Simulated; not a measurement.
# Slab bands of antimonene, 4 layers

Wanted: the bands of antimonene, 4 layers, and its levels against the vacuum.

Main program and level: unnamed code; plane-wave DFT, PBEsol-D3(BJ), built-in PAW, in the first sound run; inputs show where later runs differ.

### Step 1. Starting point

The cell holds 8 atoms: 8 Sb. Its edges and angles: a = 4.120 Å, b = 4.120 Å, c = 33.600 Å, α = 90.0°, β = 90.0°, γ = 120.0°. Regions: layer 1: antimonene, 2 atoms (2 Sb); layer 2: antimonene, 2 atoms (2 Sb); layer 3: antimonene, 2 atoms (2 Sb); layer 4: antimonene, 2 atoms (2 Sb). Vacuum lies along c.

### Step 2. Relaxation

The structure is relaxed first, because levels and dipoles at a surface follow the positions of the outer atoms.

File input.yaml:

```yaml
crystal:
  lattice:
    - [4.12, 0.0, 0.0]
    - [-2.06, 3.5680246636, 0.0]
    - [0.0, 0.0, 33.6]
  atoms:
    - { symbol: Sb, position: [0.6666666667, 0.3333333333, 0.2678571429] }
    - { symbol: Sb, position: [0.3333333333, 0.6666666667, 0.3169642857] }
    - { symbol: Sb, position: [0.0, 0.0, 0.40625] }
    - { symbol: Sb, position: [0.6666666667, 0.3333333333, 0.4553571429] }
    - { symbol: Sb, position: [0.3333333333, 0.6666666667, 0.5446428571] }
    - { symbol: Sb, position: [0.0, 0.0, 0.59375] }
    - { symbol: Sb, position: [0.6666666667, 0.3333333333, 0.6830357143] }
    - { symbol: Sb, position: [0.3333333333, 0.6666666667, 0.7321428571] }
kpoints:
  mp_grid: { grid: [12, 12, 1] }
hamiltonian:
  xc: pbesol
  dispersion: d3bj
scf:
  occupations: { method: fermi_dirac, width: 0.1 }
  convergence: { dr2_threshold: 1.0e-08 }
efield:
  axis: 3
  dipole_correction: true
  ramp_position: 0.97
  ramp_width: 0.06
relax:
  f_tol: 0.01
  max_steps: 60
output:
  write_potential: true
  write_density: true
  volumetric_format: npy
```

Started as:

```
dft run input.yaml --threads 4 --pin off --max-ram 6144MiB --backend cpu --events-out ev --progress --plain --runs-dir out
```

Numbers of over 12 decimals in the logs are rounded to 6 here.

The program printed:

```text
Engine: dft, aarch64-unknown-linux-gnu
Pseudopotentials: kind: paw
Pseudopotential: Sb, paw, valence charge 15, recommended cutoff 420 eV (normal), Sb.paw
Functional definition: PBEsol
  exchange = pbesol_x
  correlation = pbesol_c
Crystal: 8 atoms, lattice volume = 493.929 Å³
Basis set: ecut = 420 eV, 9533 PW (Γ), exchange–correlation on 60×60×450 points (8 copies of the dense FFT grid, shifted against one another)
Bands: 72, of which v1, the nominal top of the filled ones, is band 60 counted from 1 (59 counted from 0)
Symmetry: 6 space group operations
k-points: 19 of 144 (time reversal used)
Non-local potential: Sb, projectors of the file, l = 0: 2, l = 1: 2, l = 2: 2, l = 3: 2
PAW form: soft (Blöchl's): semilocal exchange-correlation on the pseudo side does not see the compensation charge
PAW frozen core: Sb, regenerated for the run's functional, and the local potential with it (the file was generated under x = pbe(κ = 0.804, μ = 0.219515), c = pbe(β = 0.066725))
PAW one-centre angular grid: Sb, 590 points (default); XC on 64 Gauss nodes
Initial density: superposition of atomic densities (neutral atoms: chi_scale 0, normalization atom), corrected by the library's trained network
Initial wavefunctions: pseudopotential atomic-orbital guess
Functional: x = pbesol(κ = 0.804, μ = 0.123457), c = pbesol(β = 0.046)
SCF iter   1: F=—  HF=-51266.433671 eV  |F-HF|=—  |Δ(HF+E_count)|=         —  Δρ=1.68e-3  dr2=1.21e-2  ethr=1.77e-3  p=0.000 e·Å  D=1.07e-13 V/Å  ΔV_dip=-0.00 eV  dr2_dipole=4.33e-8  V_vac-E_F(+/−)=4.24/4.24 eV  ⟨swp⟩=10.2  Hψ=5984  notcnv=0
efield: sawtooth ramp at fractional position 0.9700 (set: `efield.ramp_position`, or a place that a band, a saddle search or an elastic batch's reference lends), width 0.0600; the density the first Hamiltonian is built on has a dipole p = 0.000 e·Å; the dipole correction subtracts the counter field D = 1.07e-13 V/Å, which shifts the + side's vacuum level by -0.00 eV against the − side's; the planar-averaged density in the ramp window peaks in size at 5.4e-6 e/Å³
preconditioner: auto → LDOS  [metal: Δε(μ)=0.088 eV  Ē_g=7.390 eV  σ=0.100 eV  W_gap=0.21  n_scr=100 (ndim 8)  ℏωp=10.6 eV  f_vac=0.436  D(μ)=1.50/eV (n_scr^D=6)  β→1.0]
SCF iter   2: F=—  HF=-51266.430353 eV  |F-HF|=—  |Δ(HF+E_count)|=   3.32e-3  Δρ=7.03e-4  dr2=1.90e-2  ethr=1.01e-5  p=0.000 e·Å  D=5.29e-6 V/Å  ΔV_dip=-0.00 eV  dr2_dipole=1.93e-8  V_vac-E_F(+/−)=4.04/4.05 eV  ⟨swp⟩=2.8  Hψ=2880  notcnv=0
SCF iter   3: F=—  HF=-51266.429547 eV  |F-HF|=—  |Δ(HF+E_count)|=   8.06e-4  Δρ=5.42e-4  dr2=1.48e-2  ethr=1.01e-5  p=0.000 e·Å  D=9.01e-6 V/Å  ΔV_dip=-0.00 eV  dr2_dipole=4.76e-8  V_vac-E_F(+/−)=4.14/4.14 eV  ⟨swp⟩=2.1  Hψ=2070  notcnv=0
SCF iter   4: F=—  HF=-51266.428195 eV  |F-HF|=—  |Δ(HF+E_count)|=   1.35e-3  Δρ=2.37e-4  dr2=1.99e-3  ethr=1.01e-5  p=0.000 e·Å  D=1.89e-6 V/Å  ΔV_dip=-0.00 eV  dr2_dipole=3.40e-9  V_vac-E_F(+/−)=4.12/4.12 eV  ⟨swp⟩=2.0  Hψ=1418  notcnv=0
SCF iter   5: F=—  HF=-51266.427950 eV  |F-HF|=—  |Δ(HF+E_count)|=   2.45e-4  Δρ=5.10e-5  dr2=1.05e-4  ethr=1.66e-6  p=0.000 e·Å  D=4.14e-7 V/Å  ΔV_dip=-0.00 eV  dr2_dipole=5.63e-11  V_vac-E_F(+/−)=4.11/4.11 eV  ⟨swp⟩=2.0  Hψ=1454  notcnv=0
SCF iter   6: F=—  HF=-51266.427940 eV  |F-HF|=—  |Δ(HF+E_count)|=   9.59e-6  Δρ=8.22e-6  dr2=1.56e-6  ethr=8.74e-8  p=0.000 e·Å  D=1.13e-7 V/Å  ΔV_dip=-0.00 eV  dr2_dipole=2.52e-12  V_vac-E_F(+/−)=4.10/4.10 eV  ⟨swp⟩=2.0  Hψ=1602  notcnv=0
SCF iter   7: F=—  HF=-51266.427942 eV  |F-HF|=—  |Δ(HF+E_count)|=   2.43e-6  Δρ=2.64e-6  dr2=6.45e-8  ethr=1.30e-9  p=0.000 e·Å  D=3.40e-8 V/Å  ΔV_dip=-0.00 eV  dr2_dipole=4.45e-15  V_vac-E_F(+/−)=4.10/4.10 eV  ⟨swp⟩=2.7  Hψ=1831  notcnv=0
SCF iter   8: F=—  HF=-51266.427942 eV  |F-HF|=—  |Δ(HF+E_count)|=   1.53e-8  Δρ=9.58e-7  dr2=1.66e-8  ethr=8.33e-12  p=0.000 e·Å  D=4.09e-8 V/Å  ΔV_dip=-0.00 eV  dr2_dipole=2.49e-12  V_vac-E_F(+/−)=4.10/4.10 eV  ⟨swp⟩=9.7  Hψ=8624  notcnv=0
SCF iter   9: F=-51266.427942 eV  HF=-51266.427942 eV  |F-HF|=9.46e-11  |Δ(HF+E_count)|=   1.81e-9  Δρ=1.95e-7  dr2=3.45e-10  ethr=8.33e-12  p=0.000 e·Å  D=2.42e-9 V/Å  ΔV_dip=-0.00 eV  dr2_dipole=1.39e-13  V_vac-E_F(+/−)=4.10/4.10 eV  ⟨swp⟩=8.3  Hψ=7778  notcnv=0
SCF 1 converged in 9 iterations: F = -51266.427942 eV  dr2 = 3.45e-10
  greatest PAW one-centre occupation: 0.996 electrons in one spin orbital (limit 2), on the Sb atom at site 2 (counted from 0), in its partial waves of l = 2
relax step   1: F+E_penalty+E_count = -51266.42794246 eV  Δ(F+E_penalty+E_count) = +0.000e0 eV  max|allowed force component| = 5.122e-1 eV/Å  Δτ_max = 0.0000 Å  (9 SCF iters, accepted)
Initial density: handed on by an earlier stage of this run
Initial wavefunctions: those handed on with the density
iter 1 solved again at ethr=4.56e-5 eV; its pass at ethr=3.10e-3 eV (dr2=5.47e-2 eV) is discarded
SCF iter   1: F=—  HF=-51266.531204 eV  |F-HF|=—  |Δ(HF+E_count)|=         —  Δρ=3.82e-3  dr2=5.52e-2  ethr=4.56e-5  p=0.000 e·Å  D=2.42e-9 V/Å  ΔV_dip=-0.00 eV  dr2_dipole=4.02e-13  V_vac-E_F(+/−)=4.01/4.01 eV  ⟨swp⟩=1.7  Hψ=5239  notcnv=0
efield: sawtooth ramp at fractional position 0.9700 (set: `efield.ramp_position`, or a place that a band, a saddle search or an elastic batch's reference lends), width 0.0600; the density the first Hamiltonian is built on has a dipole p = 0.000 e·Å; the dipole correction subtracts the counter field D = 2.42e-9 V/Å, which shifts the + side's vacuum level by -0.00 eV against the − side's; the planar-averaged density in the ramp window peaks in size at 5.9e-8 e/Å³
preconditioner: auto → LDOS  [metal: Δε(μ)=0.105 eV  Ē_g=7.570 eV  σ=0.100 eV  W_gap=0.25  n_scr=100 (ndim 8)  ℏωp=10.6 eV  f_vac=0.447  D(μ)=1.32/eV (n_scr^D=6)  β→1.0]
SCF iter   2: F=—  HF=-51266.527430 eV  |F-HF|=—  |Δ(HF+E_count)|=   3.77e-3  Δρ=1.24e-3  dr2=2.76e-2  ethr=4.56e-5  p=0.000 e·Å  D=5.46e-7 V/Å  ΔV_dip=-0.00 eV  dr2_dipole=1.21e-10  V_vac-E_F(+/−)=4.05/4.05 eV  ⟨swp⟩=2.9  Hψ=2825  notcnv=0  defer=1
SCF iter   3: F=—  HF=-51266.523283 eV  |F-HF|=—  |Δ(HF+E_count)|=   4.15e-3  Δρ=6.56e-4  dr2=1.39e-2  ethr=2.30e-5  p=-0.000 e·Å  D=-3.88e-7 V/Å  ΔV_dip=0.00 eV  dr2_dipole=4.26e-11  V_vac-E_F(+/−)=4.10/4.10 eV  ⟨swp⟩=2.1  Hψ=2322  notcnv=0  defer=1
SCF iter   4: F=—  HF=-51266.521651 eV  |F-HF|=—  |Δ(HF+E_count)|=   1.63e-3  Δρ=2.96e-4  dr2=7.12e-4  ethr=1.16e-5  p=-0.000 e·Å  D=-8.91e-8 V/Å  ΔV_dip=0.00 eV  dr2_dipole=4.38e-12  V_vac-E_F(+/−)=4.07/4.07 eV  ⟨swp⟩=2.0  Hψ=1480  notcnv=0  defer=1
[...]
SCF iter   8: F=-51266.681689 eV  HF=-51266.681689 eV  |F-HF|=2.28e-9  |Δ(HF+E_count)|=   2.34e-8  Δρ=6.19e-7  dr2=6.33e-9  ethr=8.33e-12  p=0.000 e·Å  D=5.03e-8 V/Å  ΔV_dip=-0.00 eV  dr2_dipole=1.68e-12  V_vac-E_F(+/−)=4.07/4.07 eV  ⟨swp⟩=9.7  Hψ=8428  notcnv=0
SCF 3 converged in 8 iterations: F = -51266.681689 eV  dr2 = 6.33e-9
relax step   3: F+E_penalty+E_count = -51266.68168941 eV  Δ(F+E_penalty+E_count) = -1.603e-1 eV  max|allowed force component| = 2.058e-1 eV/Å  Δτ_max = 0.1946 Å  (8 SCF iters, accepted)
[...]
relax step   4: F+E_penalty+E_count = -51266.83359488 eV  Δ(F+E_penalty+E_count) = -1.519e-1 eV  max|allowed force component| = 2.039e-1 eV/Å  Δτ_max = 0.2000 Å  (8 SCF iters, accepted)
[...]
relax step   5: F+E_penalty+E_count = -51266.96746512 eV  Δ(F+E_penalty+E_count) = -1.339e-1 eV  max|allowed force component| = 1.873e-1 eV/Å  Δτ_max = 0.1911 Å  (8 SCF iters, accepted)
[...]
relax step   6: F+E_penalty+E_count = -51267.08666702 eV  Δ(F+E_penalty+E_count) = -1.192e-1 eV  max|allowed force component| = 1.167e-1 eV/Å  Δτ_max = 0.2000 Å  (8 SCF iters, accepted)
[...]
relax step   7: F+E_penalty+E_count = -51267.17787105 eV  Δ(F+E_penalty+E_count) = -9.120e-2 eV  max|allowed force component| = 8.100e-2 eV/Å  Δτ_max = 0.1949 Å  (8 SCF iters, accepted)
[...]
relax step   8: F+E_penalty+E_count = -51267.21562066 eV  Δ(F+E_penalty+E_count) = -3.775e-2 eV  max|allowed force component| = 9.003e-2 eV/Å  Δτ_max = 0.1962 Å  (8 SCF iters, accepted)
[...]
relax step   9: F+E_penalty+E_count = -51267.22043255 eV  Δ(F+E_penalty+E_count) = -4.812e-3 eV  max|allowed force component| = 2.106e-2 eV/Å  Δτ_max = 0.0244 Å  (7 SCF iters, accepted)
SCF iter   1: F=—  HF=-51267.220515 eV  |F-HF|=—  |Δ(HF+E_count)|=         —  Δρ=5.33e-5  dr2=1.58e-5  ethr=6.71e-8  p=0.000 e·Å  D=1.46e-9 V/Å  ΔV_dip=-0.00 eV  dr2_dipole=6.80e-13  V_vac-E_F(+/−)=4.08/4.08 eV  ⟨swp⟩=3.0  Hψ=3270  notcnv=0  defer=11
efield: sawtooth ramp at fractional position 0.9700 (set: `efield.ramp_position`, or a place that a band, a saddle search or an elastic batch's reference lends), width 0.0600; the density the first Hamiltonian is built on has a dipole p = 0.000 e·Å; the dipole correction subtracts the counter field D = 1.46e-9 V/Å, which shifts the + side's vacuum level by -0.00 eV against the − side's; the planar-averaged density in the ramp window peaks in size at 2.1e-8 e/Å³
preconditioner: auto → LDOS  [metal: Δε(μ)=0.148 eV  Ē_g=8.021 eV  σ=0.100 eV  W_gap=0.34  n_scr=100 (ndim 8)  ℏωp=10.6 eV  f_vac=0.514  D(μ)=1.42/eV (n_scr^D=6)  β→1.0]
SCF iter   2: F=—  HF=-51267.220515 eV  |F-HF|=—  |Δ(HF+E_count)|=   6.41e-7  Δρ=2.52e-5  dr2=9.24e-6  ethr=1.32e-8  p=0.000 e·Å  D=3.52e-8 V/Å  ΔV_dip=-0.00 eV  dr2_dipole=3.44e-12  V_vac-E_F(+/−)=4.08/4.08 eV  ⟨swp⟩=2.0  Hψ=2686  notcnv=0  defer=11
SCF iter   3: F=—  HF=-51267.220496 eV  |F-HF|=—  |Δ(HF+E_count)|=   1.96e-5  Δρ=8.99e-6  dr2=1.31e-6  ethr=7.70e-9  p=-0.000 e·Å  D=-3.72e-9 V/Å  ΔV_dip=0.00 eV  dr2_dipole=5.70e-14  V_vac-E_F(+/−)=4.08/4.08 eV  ⟨swp⟩=2.0  Hψ=2456  notcnv=0  defer=11
SCF iter   4: F=—  HF=-51267.220496 eV  |F-HF|=—  |Δ(HF+E_count)|=   2.18e-7  Δρ=2.60e-6  dr2=1.34e-7  ethr=1.09e-9  p=-0.000 e·Å  D=-1.53e-8 V/Å  ΔV_dip=0.00 eV  dr2_dipole=1.30e-13  V_vac-E_F(+/−)=4.08/4.08 eV  ⟨swp⟩=2.0  Hψ=1929  notcnv=0  defer=11
SCF iter   5: F=-51267.220496 eV  HF=-51267.220496 eV  |F-HF|=3.06e-9  |Δ(HF+E_count)|=   1.92e-8  Δρ=4.83e-7  dr2=1.88e-9  ethr=8.33e-12  p=-0.000 e·Å  D=-3.88e-9 V/Å  ΔV_dip=0.00 eV  dr2_dipole=1.60e-15  V_vac-E_F(+/−)=4.08/4.08 eV  ⟨swp⟩=8.0  Hψ=10158  notcnv=0
SCF 10 converged in 5 iterations: F = -51267.220496 eV  dr2 = 1.88e-9
relax step  10: F+E_penalty+E_count = -51267.22049568 eV  Δ(F+E_penalty+E_count) = -6.314e-5 eV  max|allowed force component| = 2.120e-3 eV/Å  Δτ_max = 0.0029 Å  (5 SCF iters, accepted)
NSCF: frozen V_eff on 19 k-points
the band table was solved once a step of the walk had ended and its energy, with any forces and stress, was formed, with the checks that follow a solve (6279 applications of the Hamiltonian). They found nothing against the state; the energy, forces and stress were not computed again (output.eigenvalues in the input reference)
WARN: The output density's exchange-correlation potential varies sharply where the density is thin. Do not read a vacuum level from v_tot or v_xc, or from such a field of the output density. On a cell that repeats whose density bears no net charge and no dipole along the vacuum's axis use v_es (v_loc + v_h of the components); under efield.dipole_correction with no amplitude use v_es + v_field, which holds any externa [...]
SCF converged after 5 iterations
Free energy (F): -51267.220496 eV
Harris-Foulkes:  -51267.220496 eV  (|F-HF|=3.06e-9)
Internal energy: -51267.166542 eV  (E = F + TS)
E sigma→0 (E₀):  -51267.193519 eV
Entropy (-TS):   -0.053954 eV (-6.744 meV/atom)
Fermi energy:    2.816236 eV
Dipole field:    D = 0.000000 V/Å  (p = 0.000000 e·Å, saw-weighted, corrected)
Work function:   Φ+ = 4.0777 eV   Φ− = 4.0777 eV
Levels:          The Fermi level and band energies are counted from a zero that moves with the ramp; work functions are not
--- Per-component energies (eV) ---
  E_band       = -2229.364326
  E_kinetic    = 1665.747124
  E_local      = -165332.870955  (includes V_loc(G=0)·N_el)
  E_nonlocal   = 2914.386425
  E_hartree    = 81626.639308
  E_xc         = -1102.434676
  E_vxc        = -776.225728  (∫ρ·V_xc dr)
  E_paw        = -35997.988232  (= ΣΔE_a)
  E_vpaw       = -3953.689406  (= ΣTr[D̂ρ^β])
  E_aug_tail   = -0.000015  (compensation charges beyond the density's cutoff)
  E_efield     = 0.000000  (sawtooth field / dipole correction)
  E_vefield    = 0.000000  (∫n·V_field dr)
  E_ewald      = 64959.917667
  E_disp       = -3.218044  (pairwise vdW)
  E_core_change = 2.654856  (= ΣΔE_core)
  E_smearing   = -0.053954  (= −TS)
  E_closure    = 0.000000  (closes the sum)
  Σ components = -51267.220496   (vs F -51267.220496, Δ=0.00e0)
--- Forces (eV/Å), atoms counted from 1 ---
  atom   1  Sb     0.00000000    -0.00000000     0.00169914
  atom   2  Sb     0.00000000    -0.00000000    -0.00211994
  atom   3  Sb     0.00000000     0.00000000     0.00098808
  atom   4  Sb     0.00000000    -0.00000000    -0.00006503
  atom   5  Sb     0.00000000     0.00000000     0.00006404
  atom   6  Sb     0.00000000    -0.00000000    -0.00098726
  atom   7  Sb     0.00000000     0.00000000     0.00212030
  atom   8  Sb     0.00000000     0.00000000    -0.00169928
  max |Σ_I F_I| component: 3.87e-8 eV/Å
--- Band table (eV; the first three rows and the last of 19) ---
  k-point 0: bands = [... 56 lower, 1.8475, 1.8475, 2.4659, 3.0460, 3.1746, 3.3651, 3.3651, 4.1016, ... 8 higher]
  k-point 1: bands = [... 56 lower, 1.8403, 2.1215, 2.5515, 3.0611, 3.3931, 3.5194, 3.8786, 4.0978, ... 8 higher]
  k-point 2: bands = [... 56 lower, 1.5066, 1.6594, 2.1231, 2.6617, 3.4543, 3.7652, 4.1163, 4.4727, ... 8 higher]
  k-point 18: bands = [... 56 lower, -0.0840, 0.4679, 1.0758, 1.0758, 3.1287, 3.8000, 3.8000, 4.5300, ... 8 higher]
--- Relaxed structure (10 steps of the walk, 10 accepted, 0 SCFs on fresh bases) ---
  F+E_penalty+E_count = -51267.22049568 eV   max|allowed force component| = 2.120e-3 eV/Å
  atoms:
    - { symbol: Sb, position: [0.666667, 0.333333, 0.307599] }
    - { symbol: Sb, position: [0.333333, 0.666667, 0.355097] }
    - { symbol: Sb, position: [1.7171865377223677e-17, 0, 0.420474] }
    - { symbol: Sb, position: [0.666667, 0.333333, 0.467878] }
    - { symbol: Sb, position: [0.333333, 0.666667, 0.532122] }
    - { symbol: Sb, position: [-1.7171865383918105e-17, 0, 0.579526] }
    - { symbol: Sb, position: [0.666667, 0.333333, 0.644903] }
    - { symbol: Sb, position: [0.333333, 0.666667, 0.692401] }
```

Wall time 2.1 min (4 threads of Arm Neoverse V2, shared host); peak memory 1.2 GiB; 8.3 min of CPU time.

Relaxation path:

```
step  energy less that of the first step (eV)  largest force component (eV/Å)
   1                                   0.0000                          0.5122
   2                                  -0.0934                          0.6344
   3                                  -0.2537                          0.2058
   4                                  -0.4057                          0.2039
   5                                  -0.5395                          0.1873
   6                                  -0.6587                          0.1167
   7                                  -0.7499                          0.0810
   8                                  -0.7877                          0.0900
   9                                  -0.7925                          0.0211
  10                                  -0.7926                          0.0021
```

Forces are held to the 6 operations that the run works with; a distortion that breaks them can't arise in this run.

The atoms that moved most (Å):

| atom | dx | dy | dz | length |
| --- | --- | --- | --- | --- |
| Sb8 | 0.000 | 0.000 | -1.335 | 1.335 |
| Sb1 | 0.000 | 0.000 | 1.335 | 1.335 |
| Sb7 | 0.000 | 0.000 | -1.281 | 1.281 |
| Sb2 | 0.000 | 0.000 | 1.281 | 1.281 |
| Sb6 | 0.000 | 0.000 | -0.478 | 0.478 |
| Sb3 | 0.000 | 0.000 | 0.478 | 0.478 |
| Sb4 | 0.000 | 0.000 | 0.421 | 0.421 |
| Sb5 | 0.000 | 0.000 | -0.421 | 0.421 |

This step gave:

```
energy at zero smearing   : -51267.1935 eV
work function, upper face : 4.078 eV
```

The relaxation took 10 steps and lowered the energy by 0.79 eV; the largest force on the free atoms ends at 0.0021 eV/Å.

The work function of the upper face is 4.08 eV.

(Continued in part 2 of 3.)

[Logs are printed without paths, hosts, clocks, repeated set-up lines and the standing remarks that a program may print on its own settings, such as how far it seeks lower states.]

[Hosts, paths, dates, database ids (printed as entryN), source tags and the programs' standing remarks are cut or masked in the printed files.]

[Maps of the electrostatic potential energy from the program leave out the sawtooth potential of an applied field or a dipole correction, so their vacuum need not be flat; planar profiles and work functions include it.]
